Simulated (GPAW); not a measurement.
# 2H-MoOSe monolayer in an electric field, part 2 of 2

How does 2H-MoOSe monolayer screen a perpendicular field?

GPAW 26.7.0; GPAW, PAW setups; layer in a repeated cell with vacuum, relaxation of atoms and in-plane cell (the session's first sound run).

So far. Step 5 (Field on): The dipole is now -0.126 e Å, against -0.11 in the run without a field. Step 8 (In a field): The dipole is now -0.0850 e Å, against -0.11 in the run without a field.

**9. In a field (continued)**

Level of this step: GPAW, PAW setups; slab in vacuum (GPAW).

Electrostatic potential energy of an electron (without an applied field's), less the Fermi level, planar mean against z:

```csv
z (Å),"electrostatic potential energy of an electron (without an applied field's), less the Fermi level, planar mean (eV)"
0,4.97
1,4.24
2,4.24
3,4.24
4,4.24
5,4.24
6,4.23
7,4.07
8,0.993
9,-25.7
10,-7.08
11,-22.4
12,-9.64
13,5.27
14,5.68
15,5.69
16,5.69
17,5.69
18,5.69
19,5.69
20,5.69
```

The dipole is now -0.0647 e Å, against -0.11 in the run without a field.

**10. In a field**

File run.py:

```python
import json
import numpy as np
from ase import Atoms
from gpaw import GPAW, PW
from gpaw.external import ConstantElectricField

slab = Atoms(
    ['Se', 'Mo', 'O'],
    positions=[
        [-0.00000, 1.76031, 9.00000],
        [0.00000, -0.00000, 10.77912],
        [-0.00000, 1.76031, 11.89643]],
    cell=[[3.04894, -0.0, 0.0], [-1.52448, 2.64046, 0.0], [0.0, 0.0, 20.8964]],
    pbc=[True, True, False])

slab.calc = GPAW(mode=PW(500), xc='PBE', kpts={'size': (12, 12, 1), 'gamma': True},
                 occupations={'name': 'fermi-dirac', 'width': 0.05}, nbands='160%',
                 convergence={'density': 1e-05}, maxiter=200,
                 poissonsolver={'dipolelayer': 'xy'},
                 external=ConstantElectricField(0.3, [0, 0, 1]),
                 symmetry={'tolerance': 1e-3}, txt='slab.txt')
result = {}
energy = slab.get_potential_energy()
fermi = slab.calc.get_fermi_level()
v = slab.calc.get_electrostatic_potential().mean((0, 1)) - fermi
n = slab.calc.get_pseudo_density().mean((0, 1))
L = slab.cell[2, 2]
z = np.arange(len(v)) * L / len(v)
low, high = slab.positions[:, 2].min(), slab.positions[:, 2].max()
below, above = np.interp([low - 6.8, high + 6.8], z, v)
slopes = [np.interp(x, z, np.gradient(v, z)) for x in (low - 6.8, high + 6.8)]
eps = np.array([[slab.calc.get_eigenvalues(k, s) for k in range(len(slab.calc.get_ibz_k_points()))]
                for s in range(slab.calc.get_number_of_spins())]) - fermi
top, bottom = eps[eps < 0].max(), eps[eps > 0].min()
dipole = slab.get_dipole_moment()[2]
print(f'energy {energy:.4f} eV, Fermi level {fermi:.4f} eV, dipole {dipole:.5f} e A')
print(f'potential 6.8 A off the faces, from the Fermi level: lower {below:.4f} eV, upper {above:.4f} eV')
print(f'slope of the potential there: lower {slopes[0]:.5f}, upper {slopes[1]:.5f} eV/A')
print(f'nearest levels on the mesh: {top:.4f} and {bottom:.4f} eV')
print('magnetic moment', round(slab.get_magnetic_moment(), 3))
result.update(energy=energy, fermi=fermi, dipole=dipole, below=below, above=above, slopes=slopes, edges=[top, bottom],
              z=z.tolist(), v=v.tolist(), n=n.tolist(), positions=slab.positions.tolist(),
              forces=slab.get_forces(apply_constraint=False).tolist(), moments=slab.get_magnetic_moments().tolist())
json.dump(result, open('result.json', 'w'))
```

On the command line:

```bash
> OMP_NUM_THREADS=1 OPENBLAS_NUM_THREADS=1 python run.py
```

The program printed:

```text
energy -22.8757 eV, Fermi level -1.1233 eV, dipole -0.04425 e A
potential 6.8 A off the faces, from the Fermi level: lower 4.5029 eV, upper 5.4973 eV
slope of the potential there: lower -0.00020, upper 0.00036 eV/A
nearest levels on the mesh: -0.4026 and 0.4342 eV
magnetic moment 0.0
```

Run time: 1.7 min. Hardware: 1 thread of Arm Neoverse V1, shared host; peak memory 0.39 GiB.

Electrostatic potential energy of an electron (without an applied field's), less the Fermi level, planar mean against z:

```csv
z (Å),"electrostatic potential energy of an electron (without an applied field's), less the Fermi level, planar mean (eV)"
0,5.00
1,4.50
2,4.50
3,4.50
4,4.50
5,4.50
6,4.49
7,4.33
8,1.21
9,-25.6
10,-7.05
11,-22.4
12,-9.78
13,5.08
14,5.48
15,5.49
16,5.50
17,5.50
18,5.50
19,5.50
20,5.50
```

The dipole is now -0.0443 e Å, against -0.11 in the run without a field.

**11. The series**

The members are put on one axis.

This step: induced dipole against applied field (GPAW 26.7.0).

Dipole along the normal against field:

```csv
field (V/Å),dipole along the normal (e·Å)
-0.200,-0.146
-0.100,-0.126
-0.050,-0.115
0.000,-0.105
0.050,-0.0952
0.100,-0.0850
0.200,-0.0646
0.300,-0.0443
```

**12. A changed run**

One more run, with changed settings.

This step: GPAW, PAW setups; slab in vacuum (GPAW 26.7.0).

Edit run.py of step 10 so:

```diff
@@ -4,3 +4,2 @@
 from gpaw import GPAW, PW
-from gpaw.external import ConstantElectricField
 
@@ -16,6 +15,5 @@
 slab.calc = GPAW(mode=PW(500), xc='PBE', kpts={'size': (12, 12, 1), 'gamma': True},
-                 occupations={'name': 'fermi-dirac', 'width': 0.05}, nbands='160%',
-                 convergence={'density': 1e-05}, maxiter=200,
+                 occupations={'name': 'fermi-dirac', 'width': 0.05}, nbands='100%',
+                 convergence={'density': 1e-05}, maxiter=75,
                  poissonsolver={'dipolelayer': 'xy'},
-                 external=ConstantElectricField(0.3, [0, 0, 1]),
                  symmetry={'tolerance': 1e-3}, txt='slab.txt')
```

The program printed:

```text
ValueError: zero-size array to reduction operation minimum which has no identity
```

It took 28 s on 1 thread; peak memory 0.2 GiB.

The run ended with an error.

The program's message: “ValueError: zero-size array to reduction operation minimum which has no identity”

The change that led to it: nbands = "100 % of the filled bands".

**13. Results**

| Quantity | Value |
| --- | --- |
| work function, upper and lower face (Fermi level placed in the gap by the smearing) | 6.089 and 3.722 eV |
| ionisation energy from the upper face (highest filled level on the mesh) | 6.50 eV |
| electron affinity from the upper face (lowest empty Kohn-Sham level on the mesh) | 5.64 eV |
| dipole along the normal | -0.105 e Å |
| induced dipole per field | 0.203 e Å per V/Å |
| out-of-plane polarisability per area, α/(ε0 A) | 4.57 Å |

**Reading.** The field induces 0.203 e Å per V/Å, a polarisable thickness α/(ε0 A) of 4.57 Å beside 2.90 Å between the outermost nuclei. A perfect conductor would give the distance between its two image planes; a dielectric of thickness t gives t(1 - 1/ε). The two faces differ by 2.4 eV, the step that the slab's dipole makes (e p/(ε0 A) gives 2.4 eV), so the dipole layer is needed. The levels nearest the Fermi level on the mesh lie 0.859 eV apart, so the slab is gapped there: the smearing puts the Fermi level inside the gap, and from either face the ionisation energy is the work function plus 0.41 eV. Both are Kohn-Sham levels on the mesh, and semilocal gaps are too small, so the affinity tends to come out too large and the ionisation energy too small. The induced dipole is linear in the field over this range. The relaxation of atoms and cell ran in a fully periodic cell without the dipole layer, so the atoms of this polar layer felt a small spurious field. The layer's cell and atoms come from the relaxation; spin-orbit coupling and temperature are left out.

[Logs are printed without paths, hosts, clocks, repeated set-up lines and the standing remarks that a program may print on its own settings, such as how far it seeks lower states.]

[Hosts, paths, dates, database ids (printed as entryN), source tags and the programs' standing remarks are cut or masked in the printed files.]
